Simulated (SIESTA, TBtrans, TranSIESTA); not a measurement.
# Green-function transport: 11 atomic layers of InP(001), P-terminated, between Ag(100) leads (relaxed at zero bias, lead layers held), part 3 of 4

Which level of theory is enough for the transmission of 11 atomic layers of InP(001), P-terminated, between Ag(100) leads (relaxed at zero bias, lead layers held)? The current runs along the third cell vector; the first and last atoms are layers of the leads.

SIESTA 5.4.2, TranSIESTA 5.4.2 and TBtrans 5.4.2; PBE, numerical atomic orbitals (DZP), PseudoDojo norm-conserving files converted to PSML; other levels are named step by step (the session's first sound run).

So far, transmission at the Fermi level: step 5 (T(E) at 0 V) 0.0128. Also open channels of the lead: step 5 1.84.

## 6. Self-consistent junction, 0 V, case periodic cell

This step: PBE, numerical atomic orbitals (DZP), PseudoDojo norm-conserving files converted to PSML; periodic run of the junction (SIESTA 5.4.2).

Changed here: periodic cell. A periodic run needs no contour and no self-energies in its cycle; at zero bias it agrees with the open one where the leads screen well.

DEV.fdf

```
SystemLabel DEV
NumberOfAtoms 37
NumberOfSpecies 3
%block ChemicalSpeciesLabel
  1 47 Ag
  2 15 P
  3 49 In
%endblock ChemicalSpeciesLabel
LatticeConstant 1.0 Ang
%block LatticeVectors
  4.150000 0.000000 0.000000
  0.000000 4.150000 0.000000
  0.000000 0.000000 43.138070
%endblock LatticeVectors
AtomicCoordinatesFormat Ang
%block AtomicCoordinatesAndAtomicSpecies
  0.000000 0.000000 1.037500 1
  2.075000 2.075000 1.037500 1
  2.075000 0.000000 3.112500 1
  0.000000 2.075000 3.112500 1
  0.000000 0.000000 5.187500 1
  2.075000 2.075000 5.187500 1
  2.075000 0.000000 7.262500 1
  0.000000 2.075000 7.262500 1
  -0.000000 0.000000 9.327257 1
  2.075000 2.075000 9.313414 1
  2.075000 -0.000000 11.294408 1
  -0.000000 2.075000 11.517834 1
  -0.000000 0.000000 12.956713 2
  2.075000 0.000000 14.521167 3
  2.075000 2.075000 16.022873 2
  0.000000 2.075000 17.519303 3
  0.000000 0.000000 19.021963 2
  2.075000 0.000000 20.531665 3
  2.075000 2.075000 22.041446 2
  -0.000000 2.075000 23.543843 3
  0.000000 0.000000 25.040225 2
  2.075000 0.000000 26.542231 3
  2.075000 2.075000 28.107687 2
  2.075000 0.000000 29.769888 1
  0.000000 2.075000 29.547110 1
  -0.000000 0.000000 31.752005 1
  2.075000 2.075000 31.738611 1
  2.075000 -0.000000 33.806723 1
  0.000000 2.075000 33.809992 1
  0.000000 0.000000 35.875570 1
  2.075000 2.075000 35.875570 1
  2.075000 0.000000 37.950570 1
  0.000000 2.075000 37.950570 1
  0.000000 0.000000 40.025570 1
  2.075000 2.075000 40.025570 1
  2.075000 0.000000 42.100570 1
  0.000000 2.075000 42.100570 1
%endblock AtomicCoordinatesAndAtomicSpecies
XC.Functional GGA
XC.Authors PBE
PAO.BasisSize DZP
PAO.EnergyShift 0.01 Ry
PAO.SplitNorm 0.15
Mesh.Cutoff 300 Ry
ElectronicTemperature 300 K
Spin non-polarized
MaxSCFIterations 200
SCF.MustConverge true
SCF.DM.Tolerance 0.0001
SCF.H.Tolerance 0.001 eV
SCF.Mixer.Method Pulay
SCF.Mixer.Weight 0.05
SCF.Mixer.History 10
WriteMullikenPop 1
%block kgrid.MonkhorstPack
  6 0 0 0.0
  0 6 0 0.0
  0 0 2 0.0
%endblock kgrid.MonkhorstPack
%block TS.Elecs
  Left
  Right
%endblock TS.Elecs
%block TS.Elec.Left
  HS ELEC.TSHS
  DM-init bulk
  chemical-potential Left
  semi-inf-direction -A3
  electrode-position 1
  bulk true
  Eta 0.0001 eV
  Out-of-core true
  tbt.Out-of-core false
%endblock TS.Elec.Left
%block TS.Elec.Right
  HS ELEC.TSHS
  DM-init bulk
  chemical-potential Right
  semi-inf-direction +A3
  electrode-position end -1
  bulk true
  Eta 0.0001 eV
  Out-of-core true
  tbt.Out-of-core false
%endblock TS.Elec.Right
%block TS.ChemPots
  Left
  Right
%endblock TS.ChemPots
%block TS.ChemPot.Left
  mu V/2
  contour.eq
    begin
      C-Left
      T-Left
    end
%endblock TS.ChemPot.Left
%block TS.Contour.C-Left
  part circle
  from -110.0 eV + V/2 to -10 kT + V/2
  points 40
  method g-legendre
%endblock TS.Contour.C-Left
%block TS.Contour.T-Left
  part tail
  from prev to inf
  points 10
  method g-fermi
%endblock TS.Contour.T-Left
%block TS.ChemPot.Right
  mu -V/2
  contour.eq
    begin
      C-Right
      T-Right
    end
%endblock TS.ChemPot.Right
%block TS.Contour.C-Right
  part circle
  from -110.0 eV - V/2 to -10 kT - V/2
  points 40
  method g-legendre
%endblock TS.Contour.C-Right
%block TS.Contour.T-Right
  part tail
  from prev to inf
  points 10
  method g-fermi
%endblock TS.Contour.T-Right
TS.Elecs.Neglect.Principal true
TS.Contours.Eq.Pole 2.5 eV
%block TS.Contours.nEq
  neq
%endblock TS.Contours.nEq
%block TS.Contour.nEq.neq
  part line
  from -|V|/2 - 5 kT to |V|/2 + 5 kT
  delta 0.02 eV
  method mid-rule
%endblock TS.Contour.nEq.neq
Diag.ParallelOverK true
SaveElectrostaticPotential true
DM.UseSaveDM true
SolutionMethod diagon
TS.HS.Save true
```

On the command line:

```bash
$ OMP_NUM_THREADS=1 mpirun -n 4 siesta DEV.fdf > periodic.scf0.out
```

Log:

```text
[...]
initatomlists: Number of atoms, orbitals, and projectors:     37   662   666
siesta: k-grid: Number of k-points = 46
Attempting to read DM from file... Failed...
InitMesh: MESH = 48 x 48 x 450 = 1036800
[...]
iscf     Eharris(eV)        E_KS(eV)     FreeEng(eV)     dDmax    Ef(eV) dHmax(eV)
[...]
scf:   24  -119813.158798  -119813.158798  -119813.181358  0.000309 -2.781026  0.002526
   scf:   25  -119813.158796  -119813.158797  -119813.181360  0.000134 -2.781179  0.001662
   scf:   26  -119813.158795  -119813.158796  -119813.181361  0.000096 -2.781304  0.001211
   scf:   27  -119813.158796  -119813.158796  -119813.181361  0.000023 -2.781306  0.000697
[...]
SCF Convergence by DM+H criterion
max |DM_out - DM_in|         :     0.0000234434
max |H_out - H_in|      (eV) :     0.0006968488
SCF cycle converged after 27 iterations
siesta:         Total = -119813.158796
siesta:         Fermi =      -2.781306
Job completed
```

Run time: 6.2 min. Hardware: 4 MPI ranks of Arm Neoverse V2, shared host; peak memory 1.6 GiB.

Counted from each run's Fermi level, the end layer's on-site energies lie 0.010 eV from those of the bulk electrode, a small step on average.

## 7. Transmission at zero bias, case periodic cell

This step: PBE, numerical atomic orbitals (DZP), PseudoDojo norm-conserving files converted to PSML; Hamiltonian of the periodic cell between leads' self-energies (TBtrans 5.4.2).

TBT.fdf

```
TS.Voltage 0 eV
TBT.HS DEV.TSHS
%block TBT.k
  12 0 0 0.0
  0 12 0 0.0
  0 0 1 0.0
%endblock TBT.k
%block TBT.Contour.line
  from -0.62 eV to 0.62 eV
  delta 0.04 eV
  method mid-rule
%endblock TBT.Contour.line
TBT.T.Bulk true
TBT.DOS.Gf true
TBT.T.Eig 0
TBT.Elecs.Eta 0.0001 eV
%include DEV.fdf
```

On the command line:

```bash
$ OMP_NUM_THREADS=1 mpirun -n 4 tbtrans TBT.fdf > periodic.tbt0.out
```

Log:

```text
[set-up: chosen lines alone; mixer, timer, moment and ruler lines and repeats of a warning are left out throughout]
                           *  WELCOME TO TBtrans  *
reinit: Reading from file TBT.fdf
reinit: System Label: DEV
tbt: Number of transport k-points = 74
tbt: Electronic temperature (reference)             =  300.0000 K
tbt: No applied bias
tbt:           >> Electrodes <<
tbt: >> Left
tbt:   Chemical shift                               =    0.000000 eV
tbt:   Electronic temperature                       =  300.000000 K
[...]
tbt:   Electronic temperature                       =  300.000000 K
tbt:   Electrode self-energy imaginary Eta          =  0.1000E-03 eV
ts:              >> TBtrans contour <<
 Left principal cell is perfect!
 Right principal cell is perfect!
Region (21): [A]-device
  [ 9 -- 29 ]
  [ 1 -- 8 ]
  [ 9 -- 14 ]
  [ 30 -- 37 ]
  [ 23 -- 29 ]
Region (4): [TRI] device region
tbt: [memory] sum of electrode and sparse: 13.775 MB
tbt: Estimated file size of DEV.TBT.nc: 5.829 MB
[...]
Currents (ensure entire Fermi function window):
Left -> Right, V [V] / I [A]:  0.00000     V /  0.00000     A
Left -> Right, V [V] / P [W]:  0.00000     V /  0.00000     W
```

Wall time 3.3 min (4 MPI ranks); peak memory 0.24 GiB.

One spin. The transmission by energy, zero at the Fermi level:

| energy (eV) | transmission |
| --- | --- |
| -0.600 | 0.0285 |
| -0.560 | 0.0257 |
| -0.520 | 0.0246 |
| -0.480 | 0.0268 |
| -0.440 | 0.0353 |
| -0.400 | 0.0344 |
| -0.360 | 0.0303 |
| -0.320 | 0.0433 |
| -0.280 | 0.0198 |
| -0.240 | 0.0331 |
| -0.200 | 0.0167 |
| -0.160 | 0.0153 |
| -0.120 | 0.0143 |
| -0.080 | 0.0164 |
| -0.040 | 0.0139 |
| 0.000 | 0.0132 |
| 0.040 | 0.0127 |
| 0.080 | 0.0132 |
| 0.120 | 0.0124 |
| 0.160 | 0.0130 |
| 0.200 | 0.0135 |
| 0.240 | 0.0130 |
| 0.280 | 0.0130 |
| 0.320 | 0.0131 |
| 0.360 | 0.0135 |
| 0.400 | 0.0139 |
| 0.440 | 0.0145 |
| 0.480 | 0.0153 |
| 0.520 | 0.0162 |
| 0.560 | 0.0174 |
| 0.600 | 0.0187 |

The conductance is 0.0135 G0, 3.2 % over that of the case PBE, DZP. Per area that is a resistance of 0.165 Ω µm².

## 8. The junction at zero bias, case basis SZP, periodic cell

This step: PBE, numerical atomic orbitals (SZP), PseudoDojo norm-conserving files converted to PSML; periodic run of the junction (SIESTA 5.4.2).

Changed here: basis SZP, periodic cell. A smaller basis is cheaper as a rule and a larger one more complete; the conductance shows what that is worth. The electrode was run again at this level first.

Changes to DEV.fdf since step 6:

```diff
@@ -56,3 +56,3 @@
 XC.Authors PBE
-PAO.BasisSize DZP
+PAO.BasisSize SZP
 PAO.EnergyShift 0.01 Ry
```

On the command line:

```bash
$ OMP_NUM_THREADS=1 mpirun -n 4 siesta DEV.fdf > szp.scf0.out
```

Log:

```text
[...]
initatomlists: Number of atoms, orbitals, and projectors:     37   462   666
siesta: k-grid: Number of k-points = 46
Attempting to read DM from file... Failed...
InitMesh: MESH = 48 x 48 x 450 = 1036800
[...]
iscf     Eharris(eV)        E_KS(eV)     FreeEng(eV)     dDmax    Ef(eV) dHmax(eV)
[...]
scf:   26  -119804.653542  -119804.653543  -119804.675581  0.000026 -2.834536  0.002452
   scf:   27  -119804.653540  -119804.653541  -119804.675582  0.000054 -2.834740  0.001867
   scf:   28  -119804.653540  -119804.653541  -119804.675582  0.000050 -2.834774  0.001184
   scf:   29  -119804.653539  -119804.653540  -119804.675582  0.000029 -2.834894  0.000939
[...]
SCF Convergence by DM+H criterion
max |DM_out - DM_in|         :     0.0000287747
max |H_out - H_in|      (eV) :     0.0009387227
SCF cycle converged after 29 iterations
siesta:         Total = -119804.653540
siesta:         Fermi =      -2.834894
Job completed
```

Elapsed: 2.8 min, on 4 MPI ranks; peak memory 1.3 GiB.

Counted from each run's Fermi level, the end layer's on-site energies lie 0.0064 eV from those of the bulk electrode, a small step on average.

## 9. T(E) at 0 V, case basis SZP, periodic cell

This step: PBE, numerical atomic orbitals (SZP), PseudoDojo norm-conserving files converted to PSML; Hamiltonian of the periodic cell between leads' self-energies (TBtrans 5.4.2).

TBT.fdf is that of step 7.

On the command line:

```bash
$ OMP_NUM_THREADS=1 mpirun -n 4 tbtrans TBT.fdf > szp.tbt0.out
```

Log:

```text
[set-up: chosen lines alone; mixer, timer, moment and ruler lines and repeats of a warning are left out throughout]
                           *  WELCOME TO TBtrans  *
reinit: Reading from file TBT.fdf
reinit: System Label: DEV
tbt: Number of transport k-points = 74
tbt: Electronic temperature (reference)             =  300.0000 K
tbt: No applied bias
tbt:           >> Electrodes <<
tbt: >> Left
tbt:   Chemical shift                               =    0.000000 eV
tbt:   Electronic temperature                       =  300.000000 K
[...]
tbt:   Electronic temperature                       =  300.000000 K
tbt:   Electrode self-energy imaginary Eta          =  0.1000E-03 eV
ts:              >> TBtrans contour <<
 Left principal cell is perfect!
 Right principal cell is perfect!
Region (21): [A]-device
  [ 9 -- 29 ]
  [ 1 -- 8 ]
  [ 9 -- 14 ]
  [ 30 -- 37 ]
  [ 23 -- 29 ]
Region (4): [TRI] device region
tbt: [memory] sum of electrode and sparse: 8.505 MB
tbt: Estimated file size of DEV.TBT.nc: 4.077 MB
[...]
Currents (ensure entire Fermi function window):
Left -> Right, V [V] / I [A]:  0.00000     V /  0.00000     A
Left -> Right, V [V] / P [W]:  0.00000     V /  0.00000     W
```

Elapsed: 68 s, on 4 MPI ranks; peak memory 0.21 GiB.

One spin. The transmission by energy, zero at the Fermi level:

| energy (eV) | transmission |
| --- | --- |
| -0.600 | 0.0256 |
| -0.560 | 0.0228 |
| -0.520 | 0.0214 |
| -0.480 | 0.0225 |
| -0.440 | 0.0299 |
| -0.400 | 0.0282 |
| -0.360 | 0.0255 |
| -0.320 | 0.0438 |
| -0.280 | 0.0152 |
| -0.240 | 0.0204 |
| -0.200 | 0.0143 |
| -0.160 | 0.0132 |
| -0.120 | 0.0124 |
| -0.080 | 0.0134 |
| -0.040 | 0.0120 |
| 0.000 | 0.0114 |
| 0.040 | 0.0111 |
| 0.080 | 0.0113 |
| 0.120 | 0.0107 |
| 0.160 | 0.0124 |
| 0.200 | 0.0119 |
| 0.240 | 0.0111 |
| 0.280 | 0.0111 |
| 0.320 | 0.0113 |
| 0.360 | 0.0115 |
| 0.400 | 0.0119 |
| 0.440 | 0.0123 |
| 0.480 | 0.0130 |
| 0.520 | 0.0137 |
| 0.560 | 0.0146 |
| 0.600 | 0.0157 |

The conductance is 0.0116 G0, 11 % under that of the case PBE, DZP. Per area that is a resistance of 0.192 Ω µm².

## 10. The junction at zero bias, case functional LDA, periodic cell

This step: LDA, numerical atomic orbitals (DZP), PseudoDojo norm-conserving files converted to PSML; periodic run of the junction (SIESTA 5.4.2).

Changed here: functional LDA, periodic cell. The functional moves the levels of the channel against the Fermi level. The electrode was run again at this level first.

Changes to DEV.fdf since step 8:

```diff
@@ -54,5 +54,5 @@
 %endblock AtomicCoordinatesAndAtomicSpecies
-XC.Functional GGA
-XC.Authors PBE
-PAO.BasisSize SZP
+XC.Functional LDA
+XC.Authors PW92
+PAO.BasisSize DZP
 PAO.EnergyShift 0.01 Ry
```

On the command line:

```bash
$ OMP_NUM_THREADS=1 mpirun -n 4 siesta DEV.fdf > lda.scf0.out
```

Log:

```text
[...]
initatomlists: Number of atoms, orbitals, and projectors:     37   662   666
siesta: k-grid: Number of k-points = 46
Attempting to read DM from file... Failed...
InitMesh: MESH = 48 x 48 x 450 = 1036800
[...]
iscf     Eharris(eV)        E_KS(eV)     FreeEng(eV)     dDmax    Ef(eV) dHmax(eV)
[...]
scf:   23  -119765.419545  -119765.419552  -119765.440654  0.000362 -3.129066  0.003190
   scf:   24  -119765.419546  -119765.419549  -119765.440655  0.000169 -3.129415  0.001764
   scf:   25  -119765.419549  -119765.419549  -119765.440655  0.000013 -3.129461  0.001146
   scf:   26  -119765.419550  -119765.419550  -119765.440655  0.000034 -3.129521  0.000919
[...]
SCF Convergence by DM+H criterion
max |DM_out - DM_in|         :     0.0000339286
max |H_out - H_in|      (eV) :     0.0009191715
SCF cycle converged after 26 iterations
siesta:         Total = -119765.419550
siesta:         Fermi =      -3.129521
Job completed
```

Run time: 6.4 min. Hardware: 4 MPI ranks; peak memory 1.6 GiB.

Counted from each run's Fermi level, the end layer's on-site energies lie 0.011 eV from those of the bulk electrode, a small step on average.

## 11. Transmission at zero bias, case functional LDA, periodic cell

This step: LDA, numerical atomic orbitals (DZP), PseudoDojo norm-conserving files converted to PSML; Hamiltonian of the periodic cell between leads' self-energies (TBtrans 5.4.2).

TBT.fdf is that of step 9.

On the command line:

```bash
$ OMP_NUM_THREADS=1 mpirun -n 4 tbtrans TBT.fdf > lda.tbt0.out
```

Log:

```text
[set-up: chosen lines alone; mixer, timer, moment and ruler lines and repeats of a warning are left out throughout]
                           *  WELCOME TO TBtrans  *
reinit: Reading from file TBT.fdf
reinit: System Label: DEV
tbt: Number of transport k-points = 74
tbt: Electronic temperature (reference)             =  300.0000 K
tbt: No applied bias
tbt:           >> Electrodes <<
tbt: >> Left
tbt:   Chemical shift                               =    0.000000 eV
tbt:   Electronic temperature                       =  300.000000 K
[...]
tbt:   Electronic temperature                       =  300.000000 K
tbt:   Electrode self-energy imaginary Eta          =  0.1000E-03 eV
ts:              >> TBtrans contour <<
 Left principal cell is perfect!
 Right principal cell is perfect!
Region (21): [A]-device
  [ 9 -- 29 ]
  [ 1 -- 8 ]
  [ 9 -- 14 ]
  [ 30 -- 37 ]
  [ 23 -- 29 ]
Region (4): [TRI] device region
tbt: [memory] sum of electrode and sparse: 12.913 MB
tbt: Estimated file size of DEV.TBT.nc: 5.829 MB
[...]
Currents (ensure entire Fermi function window):
Left -> Right, V [V] / I [A]:  0.00000     V /  0.00000     A
Left -> Right, V [V] / P [W]:  0.00000     V /  0.00000     W
```

Wall time 3.4 min (4 MPI ranks); peak memory 0.23 GiB.

One spin. The transmission by energy, zero at the Fermi level:

| energy (eV) | transmission |
| --- | --- |
| -0.600 | 0.0355 |
| -0.560 | 0.0319 |
| -0.520 | 0.0302 |
| -0.480 | 0.0310 |
| -0.440 | 0.0343 |
| -0.400 | 0.0417 |
| -0.360 | 0.0350 |
| -0.320 | 0.0374 |
| -0.280 | 0.0408 |
| -0.240 | 0.0194 |
| -0.200 | 0.0227 |
| -0.160 | 0.0200 |
| -0.120 | 0.0188 |
| -0.080 | 0.0196 |
| -0.040 | 0.0188 |
| 0.000 | 0.0178 |
| 0.040 | 0.0172 |
| 0.080 | 0.0198 |
| 0.120 | 0.0173 |
| 0.160 | 0.0168 |
| 0.200 | 0.0207 |
| 0.240 | 0.0193 |
| 0.280 | 0.0187 |
| 0.320 | 0.0190 |
| 0.360 | 0.0196 |
| 0.400 | 0.0205 |
| 0.440 | 0.0216 |
| 0.480 | 0.0230 |
| 0.520 | 0.0247 |
| 0.560 | 0.0268 |
| 0.600 | 0.0293 |

The conductance is 0.0182 G0, 39 % over that of the case PBE, DZP. Per area that is a resistance of 0.122 Ω µm².

## 12. The junction at zero bias

This step: PBE, numerical atomic orbitals (DZP), PseudoDojo norm-conserving files converted to PSML; periodic run of the junction (SIESTA 5.4.2).

 The transverse mesh named in this case acts in the transmission step alone.

Changes to DEV.fdf since step 10:

```diff
@@ -54,4 +54,4 @@
 %endblock AtomicCoordinatesAndAtomicSpecies
-XC.Functional LDA
-XC.Authors PW92
+XC.Functional GGA
+XC.Authors PBE
 PAO.BasisSize DZP
```

On the command line:

```bash
$ OMP_NUM_THREADS=1 mpirun -n 4 siesta DEV.fdf > dense.scf0.out
```

Log:

```text
[...]
initatomlists: Number of atoms, orbitals, and projectors:     37   662   666
siesta: k-grid: Number of k-points = 46
Attempting to read DM from file... Failed...
InitMesh: MESH = 48 x 48 x 450 = 1036800
[...]
iscf     Eharris(eV)        E_KS(eV)     FreeEng(eV)     dDmax    Ef(eV) dHmax(eV)
[...]
scf:   24  -119813.158798  -119813.158798  -119813.181358  0.000309 -2.781026  0.002526
   scf:   25  -119813.158796  -119813.158797  -119813.181360  0.000134 -2.781179  0.001662
   scf:   26  -119813.158795  -119813.158796  -119813.181361  0.000096 -2.781304  0.001211
   scf:   27  -119813.158796  -119813.158796  -119813.181361  0.000023 -2.781306  0.000697
[...]
SCF Convergence by DM+H criterion
max |DM_out - DM_in|         :     0.0000234434
max |H_out - H_in|      (eV) :     0.0006968488
SCF cycle converged after 27 iterations
siesta:         Total = -119813.158796
siesta:         Fermi =      -2.781306
Job completed
```

Run time: 6.9 min. Hardware: 4 MPI ranks; peak memory 1.6 GiB.

Counted from each run's Fermi level, the end layer's on-site energies lie 0.010 eV from those of the bulk electrode, a small step on average.

[end of part 3 of 4]

[Logs are printed without paths, hosts, clocks, repeated set-up lines and the standing remarks that a program may print on its own settings, such as how far it seeks lower states.]

[Hosts, paths, dates, database ids (printed as entryN), source tags and the programs' standing remarks are cut or masked in the printed files.]

[The hand estimate by Mott's formula is printed only where it lies within 25 % of the full integral.]
